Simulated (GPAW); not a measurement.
# Settings that the conductance of a C4 chain between two Cr chains needs

Aim: the cheapest settings that leave the conductance of a C4 chain between two Cr chains unchanged.

Program: GPAW 26.7.0. Level of theory: GPAW LCAO, PAW setups; Landauer transmission from Green's functions with principal layers (ASE), zero bias. Results are calculated unless marked as measured.

Most raw output is cut from this account.

## (1) Starting point

The cell holds 14 atoms: 10 Cr and 4 C. Its edges and angles: a = 9.000 Å, b = 9.000 Å, c = 28.920 Å, α = 90.0°, β = 90.0°, γ = 90.0°. Regions: left lead, 5 atoms (5 Cr); channel, 4 atoms (4 C); right lead, 5 atoms (5 Cr). Vacuum lies along a and b. The structure is stacked along c, and the current runs across the ab planes.

## (2) The reference run

All settings start at ordinary values; they are then varied in turn, with meshes following the cell where its length changes.

The input, run.py:

```python
import json
import numpy as np
from ase import Atoms
from ase.transport.calculators import TransportCalculator
from gpaw import GPAW, FermiDirac
from gpaw.lcao.tools import get_lcao_hamiltonian
from scipy.linalg import eigh

# The junction with lead layers at both ends, along the third cell vector
device = Atoms(
    ['Cr', 'Cr', 'Cr', 'Cr', 'Cr', 'C', 'C', 'C', 'C', 'Cr', 'Cr', 'Cr', 'Cr', 'Cr'],
    positions=[
        [4.50000, 4.50000, 1.20000],
        [4.50000, 4.50000, 3.60000],
        [4.50000, 4.50000, 6.00000],
        [4.50000, 4.50000, 8.40000],
        [4.50000, 4.50000, 10.80000],
        [4.50000, 4.50000, 12.55990],
        [4.50000, 4.50000, 13.78990],
        [4.50000, 4.50000, 15.12990],
        [4.50000, 4.50000, 16.35990],
        [4.50000, 4.50000, 18.11980],
        [4.50000, 4.50000, 20.51980],
        [4.50000, 4.50000, 22.91980],
        [4.50000, 4.50000, 25.31980],
        [4.50000, 4.50000, 27.71980]],
    cell=[[9.0, 0.0, 0.0], [0.0, 9.0, 0.0], [0.0, 0.0, 28.9198]],
    pbc=True,
    magmoms=[4.0, 4.0, 4.0, 4.0, 4.0, 0.0, 0.0, 0.0, 0.0, 4.0, 4.0, 4.0, 4.0, 4.0])

# One principal layer of the lead: the first 3 atoms of the device
lead = Atoms(
    ['Cr', 'Cr', 'Cr'],
    positions=[
        [4.50000, 4.50000, 1.20000],
        [4.50000, 4.50000, 3.60000],
        [4.50000, 4.50000, 6.00000]],
    cell=[[9.0, 0.0, 0.0], [0.0, 9.0, 0.0], [0.0, 0.0, 7.2]],
    pbc=True,
    magmoms=[4.0, 4.0, 4.0])

settings = dict(mode='lcao', basis='dzp', xc='PBE', h=0.18,
                occupations=FermiDirac(0.1), maxiter=250,
                mixer=dict(beta=0.05, nmaxold=8, weight=100.0),
                convergence=dict(density=0.0001))
energies = np.arange(-2, 2 + 1e-9, 0.05)
eta = 0.0001
n1, n2 = 1, 1
# k and -k transmit alike, so half of the mesh across the current serves
mesh = [(i, j) for i in range(n1) for j in range(n2) if (i, j) <= (-i % n1, -j % n2)]
weights = np.array([1 if (i, j) == (-i % n1, -j % n2) else 2 for i, j in mesh]) / (n1 * n2)

# [... helper functions left out ...]
fermi_lead = ground_state(lead, (1, 1, 16), 'lead.txt')
fermi_device = ground_state(device, (1, 1, 3), 'device.txt')
# [... loop over the mesh left out, but for ...]
        # Shift the lead onto the potential of the device's first layer
        shift = ((H[:, 0, 0] - H0[:, 0, 0]) / S0[0, 0]).real.mean()
# [...]
kT = 8.617333e-5 * 77
bias = [0.1, 0.2, 0.5, 1.0, 1.5, 2.0]
# [... integrals and printing left out ...]
```

On the command line:

```sh
OMP_NUM_THREADS=1 OPENBLAS_NUM_THREADS=2 python run.py
```

Wall time 2.6 min (2 threads of Intel Xeon 6975P-C (Granite Rapids), shared host); peak memory 1.7 GiB.

Numbers from this step:

```
conductance                                    : 0.9330 G₀
largest coupling past the next principal layer : 4.63e-5 eV
largest misfit of the first principal layer    : 0.06097 eV
shift that aligns the lead                     : 0.006652 eV
basis functions of the junction                : 202
basis functions of a principal layer           : 45
transmission at the Fermi level, spin up       : 1.866
transmission at the Fermi level, spin down     : 3.20e-4
```

Each spin. Transmission, zone mean against energy, zero at the Fermi level:

```
energy (eV)  T, spin up  T, spin down
     -2.000        1.85        2.5e-4
     -1.800        1.91        3.5e-4
     -1.600        1.94        3.8e-4
     -1.400        1.97        3.7e-4
     -1.200        1.99        3.4e-4
     -1.050        2.00        3.3e-4
     -1.000        2.00        3.2e-4
     -0.800        1.99        3.1e-4
     -0.600        1.97        3.1e-4
     -0.400        1.95        3.2e-4
     -0.200        1.92        3.2e-4
      0.000        1.87        3.2e-4
      0.200     0.00348        3.0e-4
      0.400     0.00339          1.84
      0.600     0.00339          1.95
      0.800     0.00341          1.99
      1.000     0.00344          1.97
      1.200     0.00346          1.93
      1.400     0.00349          1.92
      1.600     0.00351          1.94
      1.800     0.00353          1.97
      2.000     0.00354          1.99
```

Not self-consistent under bias; the bias window is split evenly. The current through one cell, from the zero-bias transmission by bias:

```
bias (V)  current through one cell, from the zero-bias transmission (μA)
   0.100                                                            7.22
   0.200                                                            14.4
   0.500                                                            29.4
   1.000                                                            56.0
   1.500                                                            94.0
   2.000                                                             133
```

Site moment by atom:

```
atom  site moment (μB)
 Cr1              3.89
 Cr2              3.88
 Cr3              3.89
 Cr4              3.88
 Cr5              3.57
  C6             -0.03
  C7              0.05
  C8              0.05
  C9             -0.03
Cr10              3.57
Cr11              3.88
Cr12              3.89
Cr13              3.88
Cr14              3.89
```

Couplings past the next layer reach 4.6e-5 eV, small enough to drop; the matrix elements of the cell's first layer differ from the bulk lead's by up to 0.061 eV. That layer keeps its own values in the calculation, and only beyond it is the lead taken as perfect. The Fermi levels of lead and junction count from different zeros of potential, one for each periodic cell; with both set to zero, the small remaining shift is what aligns them. By hand: G = 0.9330 × 77.48 μS = 72.3 μS, a resistance of 13.8 kΩ; at 0.1 V a linear junction would pass 7.23 μA, and the integral over the bias window gives 7.22 μA.

## (3) Varying the width of the vacuum box

The images of the wire across the vacuum must not overlap or polarise each other.

The cell differs from the one that the last finished run ended in (a 9.000 → 5.000 Å, b 9.000 → 5.000 Å).

run.py: that of step 2 with these lines changed.

```diff
@@ -12,17 +12,17 @@
     positions=[
-        [4.50000, 4.50000, 1.20000],
-        [4.50000, 4.50000, 3.60000],
-        [4.50000, 4.50000, 6.00000],
-        [4.50000, 4.50000, 8.40000],
-        [4.50000, 4.50000, 10.80000],
-        [4.50000, 4.50000, 12.55990],
-        [4.50000, 4.50000, 13.78990],
-        [4.50000, 4.50000, 15.12990],
-        [4.50000, 4.50000, 16.35990],
-        [4.50000, 4.50000, 18.11980],
-        [4.50000, 4.50000, 20.51980],
-        [4.50000, 4.50000, 22.91980],
-        [4.50000, 4.50000, 25.31980],
-        [4.50000, 4.50000, 27.71980]],
-    cell=[[9.0, 0.0, 0.0], [0.0, 9.0, 0.0], [0.0, 0.0, 28.9198]],
+        [2.50000, 2.50000, 1.20000],
+        [2.50000, 2.50000, 3.60000],
+        [2.50000, 2.50000, 6.00000],
+        [2.50000, 2.50000, 8.40000],
+        [2.50000, 2.50000, 10.80000],
+        [2.50000, 2.50000, 12.55990],
+        [2.50000, 2.50000, 13.78990],
+        [2.50000, 2.50000, 15.12990],
+        [2.50000, 2.50000, 16.35990],
+        [2.50000, 2.50000, 18.11980],
+        [2.50000, 2.50000, 20.51980],
+        [2.50000, 2.50000, 22.91980],
+        [2.50000, 2.50000, 25.31980],
+        [2.50000, 2.50000, 27.71980]],
+    cell=[[5.0, 0.0, 0.0], [0.0, 5.0, 0.0], [0.0, 0.0, 28.9198]],
     pbc=True,
@@ -34,6 +34,6 @@
     positions=[
-        [4.50000, 4.50000, 1.20000],
-        [4.50000, 4.50000, 3.60000],
-        [4.50000, 4.50000, 6.00000]],
-    cell=[[9.0, 0.0, 0.0], [0.0, 9.0, 0.0], [0.0, 0.0, 7.2]],
+        [2.50000, 2.50000, 1.20000],
+        [2.50000, 2.50000, 3.60000],
+        [2.50000, 2.50000, 6.00000]],
+    cell=[[5.0, 0.0, 0.0], [0.0, 5.0, 0.0], [0.0, 0.0, 7.2]],
     pbc=True,
```

Run time: 2.6 min. Hardware: 2 threads; peak memory 0.81 GiB.

This step gave:

| Item | Value |
| --- | --- |
| conductance | 0.9004 G₀ |
| largest coupling past the next principal layer | 4.62e-5 eV |
| largest misfit of the first principal layer | 0.09299 eV |
| shift that aligns the lead | -0.01137 eV |
| transmission at the Fermi level, spin up | 1.802 |
| transmission at the Fermi level, spin down | 9.59e-5 |

Each spin. Table of transmission, zone mean by energy, zero at the Fermi level:

```
energy (eV)  T, spin up  T, spin down
      -2.00        1.81        4.5e-4
      -1.90        1.85        5.0e-4
      -1.80        1.91        5.2e-4
      -1.70        1.95        5.1e-4
      -1.55        2.00        4.8e-4
      -1.50        2.00        4.8e-4
      -1.45        2.00        4.6e-4
      -1.35        1.99        4.5e-4
      -1.25        1.98        4.3e-4
      -1.15        1.97        4.2e-4
      -1.05        1.97        4.1e-4
      -0.90        1.96        3.8e-4
      -0.80        1.95        3.6e-4
      -0.70        1.94        3.3e-4
      -0.60        1.91        3.0e-4
      -0.50        1.88        2.7e-4
      -0.40        1.85        2.3e-4
      -0.25        1.82        1.8e-4
      -0.15        1.81        1.5e-4
      -0.05        1.81        1.1e-4
       0.00        1.80        9.6e-5
       0.05        1.78        7.9e-5
       0.15        1.49        5.4e-5
       0.25     0.00364        9.9e-5
       0.40     0.00346        2.8e-4
       0.50     0.00338        4.1e-4
       0.60     0.00332          1.00
       0.70     0.00328          1.55
       0.80     0.00326          1.89
       0.90     0.00325          1.98
       1.05     0.00325          1.99
       1.15     0.00326          1.99
       1.25     0.00328          1.98
       1.35     0.00329          1.98
       1.45     0.00331          1.99
       1.55     0.00332          1.99
       1.70     0.00333          2.00
       1.80     0.00333          2.00
       1.90     0.00332          2.00
       2.00     0.00330          1.99
```

Not self-consistent under bias; the bias window is split evenly. Table of current through one cell, from the zero-bias transmission by bias:

```
bias (V)  current through one cell, from the zero-bias transmission (μA)
   0.100                                                            6.96
   0.200                                                            13.8
   0.500                                                            29.4
   1.000                                                            47.3
   1.500                                                            75.9
   2.000                                                             114
```

Site moment by atom:

```
atom  site moment (μB)
 Cr1              3.88
 Cr2              3.87
 Cr3              3.89
 Cr4              3.89
 Cr5              3.49
  C6             -0.04
  C7              0.04
  C8              0.04
  C9             -0.04
Cr10              3.49
Cr11              3.89
Cr12              3.89
Cr13              3.87
Cr14              3.88
```

The conductance, 0.900 G₀, lies 3.5 % below that of the base run.

## (4) Varying the width of the vacuum box, box 6 × 6 Å

The cell differs from the one that the last finished run ended in (a 5.000 → 6.000 Å, b 5.000 → 6.000 Å).

run.py: that of step 3 with these lines changed.

```diff
@@ -12,17 +12,17 @@
     positions=[
-        [2.50000, 2.50000, 1.20000],
-        [2.50000, 2.50000, 3.60000],
-        [2.50000, 2.50000, 6.00000],
-        [2.50000, 2.50000, 8.40000],
-        [2.50000, 2.50000, 10.80000],
-        [2.50000, 2.50000, 12.55990],
-        [2.50000, 2.50000, 13.78990],
-        [2.50000, 2.50000, 15.12990],
-        [2.50000, 2.50000, 16.35990],
-        [2.50000, 2.50000, 18.11980],
-        [2.50000, 2.50000, 20.51980],
-        [2.50000, 2.50000, 22.91980],
-        [2.50000, 2.50000, 25.31980],
-        [2.50000, 2.50000, 27.71980]],
-    cell=[[5.0, 0.0, 0.0], [0.0, 5.0, 0.0], [0.0, 0.0, 28.9198]],
+        [3.00000, 3.00000, 1.20000],
+        [3.00000, 3.00000, 3.60000],
+        [3.00000, 3.00000, 6.00000],
+        [3.00000, 3.00000, 8.40000],
+        [3.00000, 3.00000, 10.80000],
+        [3.00000, 3.00000, 12.55990],
+        [3.00000, 3.00000, 13.78990],
+        [3.00000, 3.00000, 15.12990],
+        [3.00000, 3.00000, 16.35990],
+        [3.00000, 3.00000, 18.11980],
+        [3.00000, 3.00000, 20.51980],
+        [3.00000, 3.00000, 22.91980],
+        [3.00000, 3.00000, 25.31980],
+        [3.00000, 3.00000, 27.71980]],
+    cell=[[6.0, 0.0, 0.0], [0.0, 6.0, 0.0], [0.0, 0.0, 28.9198]],
     pbc=True,
@@ -34,6 +34,6 @@
     positions=[
-        [2.50000, 2.50000, 1.20000],
-        [2.50000, 2.50000, 3.60000],
-        [2.50000, 2.50000, 6.00000]],
-    cell=[[5.0, 0.0, 0.0], [0.0, 5.0, 0.0], [0.0, 0.0, 7.2]],
+        [3.00000, 3.00000, 1.20000],
+        [3.00000, 3.00000, 3.60000],
+        [3.00000, 3.00000, 6.00000]],
+    cell=[[6.0, 0.0, 0.0], [0.0, 6.0, 0.0], [0.0, 0.0, 7.2]],
     pbc=True,
```

It took 2 min on 2 threads; peak memory 0.91 GiB.

Numbers from this step:

| Property | Result |
| --- | --- |
| conductance | 0.8967 G₀ |
| largest coupling past the next principal layer | 4.63e-5 eV |
| largest misfit of the first principal layer | 0.05587 eV |
| shift that aligns the lead | 0.01890 eV |
| transmission at the Fermi level, spin up | 1.794 |
| transmission at the Fermi level, spin down | 3.30e-4 |

Each spin. The transmission, zone mean by energy, zero at the Fermi level:

```
energy (eV)  T, spin up  T, spin down
      -2.00        1.79        3.1e-4
      -1.85        1.87        4.0e-4
      -1.70        1.94        4.5e-4
      -1.60        1.97        4.5e-4
      -1.45        1.99        4.4e-4
      -1.30        2.00        4.3e-4
      -1.20        2.00        4.2e-4
      -1.15        2.00        4.1e-4
      -1.05        2.00        4.1e-4
      -0.90        1.99        4.0e-4
      -0.75        1.97        3.9e-4
      -0.60        1.95        3.9e-4
      -0.50        1.93        3.9e-4
      -0.35        1.91        3.8e-4
      -0.20        1.87        3.7e-4
      -0.05        1.82        3.4e-4
       0.00        1.79        3.3e-4
       0.05        1.75        3.2e-4
       0.20       0.848        2.8e-4
       0.35     0.00361        2.5e-4
       0.50     0.00352          1.81
       0.60     0.00348          1.91
       0.75     0.00346          1.99
       0.90     0.00347          2.00
       1.05     0.00350          1.99
       1.15     0.00353          1.98
       1.30     0.00358          1.96
       1.45     0.00364          1.97
       1.60     0.00369          1.98
       1.70     0.00372          1.99
       1.85     0.00376          2.00
       2.00     0.00378          2.00
```

Not self-consistent under bias; the bias window is split evenly. Current through one cell, from the zero-bias transmission against bias:

```
bias (V)  current through one cell, from the zero-bias transmission (μA)
   0.100                                                            6.94
   0.200                                                            13.8
   0.500                                                            30.4
   1.000                                                            52.7
   1.500                                                            90.2
   2.000                                                             129
```

The conductance, 0.897 G₀, lies 3.9 % below that of the base run.

## (5) Varying the width of the vacuum box, box 7.5 × 7.5 Å

The cell differs from the one that the last finished run ended in (a 6.000 → 7.500 Å, b 6.000 → 7.500 Å).

run.py: that of step 4 with these lines changed.

```diff
@@ -12,17 +12,17 @@
     positions=[
-        [3.00000, 3.00000, 1.20000],
-        [3.00000, 3.00000, 3.60000],
-        [3.00000, 3.00000, 6.00000],
-        [3.00000, 3.00000, 8.40000],
-        [3.00000, 3.00000, 10.80000],
-        [3.00000, 3.00000, 12.55990],
-        [3.00000, 3.00000, 13.78990],
-        [3.00000, 3.00000, 15.12990],
-        [3.00000, 3.00000, 16.35990],
-        [3.00000, 3.00000, 18.11980],
-        [3.00000, 3.00000, 20.51980],
-        [3.00000, 3.00000, 22.91980],
-        [3.00000, 3.00000, 25.31980],
-        [3.00000, 3.00000, 27.71980]],
-    cell=[[6.0, 0.0, 0.0], [0.0, 6.0, 0.0], [0.0, 0.0, 28.9198]],
+        [3.75000, 3.75000, 1.20000],
+        [3.75000, 3.75000, 3.60000],
+        [3.75000, 3.75000, 6.00000],
+        [3.75000, 3.75000, 8.40000],
+        [3.75000, 3.75000, 10.80000],
+        [3.75000, 3.75000, 12.55990],
+        [3.75000, 3.75000, 13.78990],
+        [3.75000, 3.75000, 15.12990],
+        [3.75000, 3.75000, 16.35990],
+        [3.75000, 3.75000, 18.11980],
+        [3.75000, 3.75000, 20.51980],
+        [3.75000, 3.75000, 22.91980],
+        [3.75000, 3.75000, 25.31980],
+        [3.75000, 3.75000, 27.71980]],
+    cell=[[7.5, 0.0, 0.0], [0.0, 7.5, 0.0], [0.0, 0.0, 28.9198]],
     pbc=True,
@@ -34,6 +34,6 @@
     positions=[
-        [3.00000, 3.00000, 1.20000],
-        [3.00000, 3.00000, 3.60000],
-        [3.00000, 3.00000, 6.00000]],
-    cell=[[6.0, 0.0, 0.0], [0.0, 6.0, 0.0], [0.0, 0.0, 7.2]],
+        [3.75000, 3.75000, 1.20000],
+        [3.75000, 3.75000, 3.60000],
+        [3.75000, 3.75000, 6.00000]],
+    cell=[[7.5, 0.0, 0.0], [0.0, 7.5, 0.0], [0.0, 0.0, 7.2]],
     pbc=True,
```

The job ended after 1.8 min (2 threads; peak memory 1.2 GiB).

Each spin. Table of transmission, zone mean by energy, zero at the Fermi level:

```
energy (eV)  T, spin up  T, spin down
      -2.00        1.84        2.6e-4
      -1.85        1.89        3.4e-4
      -1.70        1.93        3.8e-4
      -1.60        1.95        3.9e-4
      -1.45        1.97        3.7e-4
      -1.30        1.99        3.6e-4
      -1.15        2.00        3.4e-4
      -1.10        2.00        3.3e-4
      -1.05        2.00        3.3e-4
      -0.90        1.98        3.2e-4
      -0.75        1.98        3.1e-4
      -0.60        1.97        3.2e-4
      -0.50        1.95        3.2e-4
      -0.35        1.93        3.2e-4
      -0.20        1.91        3.3e-4
      -0.05        1.87        3.3e-4
       0.00        1.86        3.3e-4
       0.05        1.82        3.2e-4
       0.20     0.00374        3.1e-4
       0.35     0.00340        2.8e-4
       0.50     0.00338          1.88
       0.60     0.00339          1.96
       0.75     0.00341          1.99
       0.90     0.00344          1.99
       1.05     0.00347          1.97
       1.15     0.00350          1.95
       1.30     0.00354          1.93
       1.45     0.00358          1.94
       1.60     0.00363          1.95
       1.70     0.00365          1.97
       1.85     0.00369          1.98
       2.00     0.00372          1.99
```

The conductance, 0.927 G₀, lies 0.6 % below that of the base run.

(Continued in part 2 of 3.)

[Logs are printed without paths, hosts, clocks, repeated set-up lines and the standing remarks that a program may print on its own settings, such as how far it seeks lower states.]

[Hosts, paths, dates, database ids (printed as entryN), source tags and the programs' standing remarks are cut or masked in the printed files.]
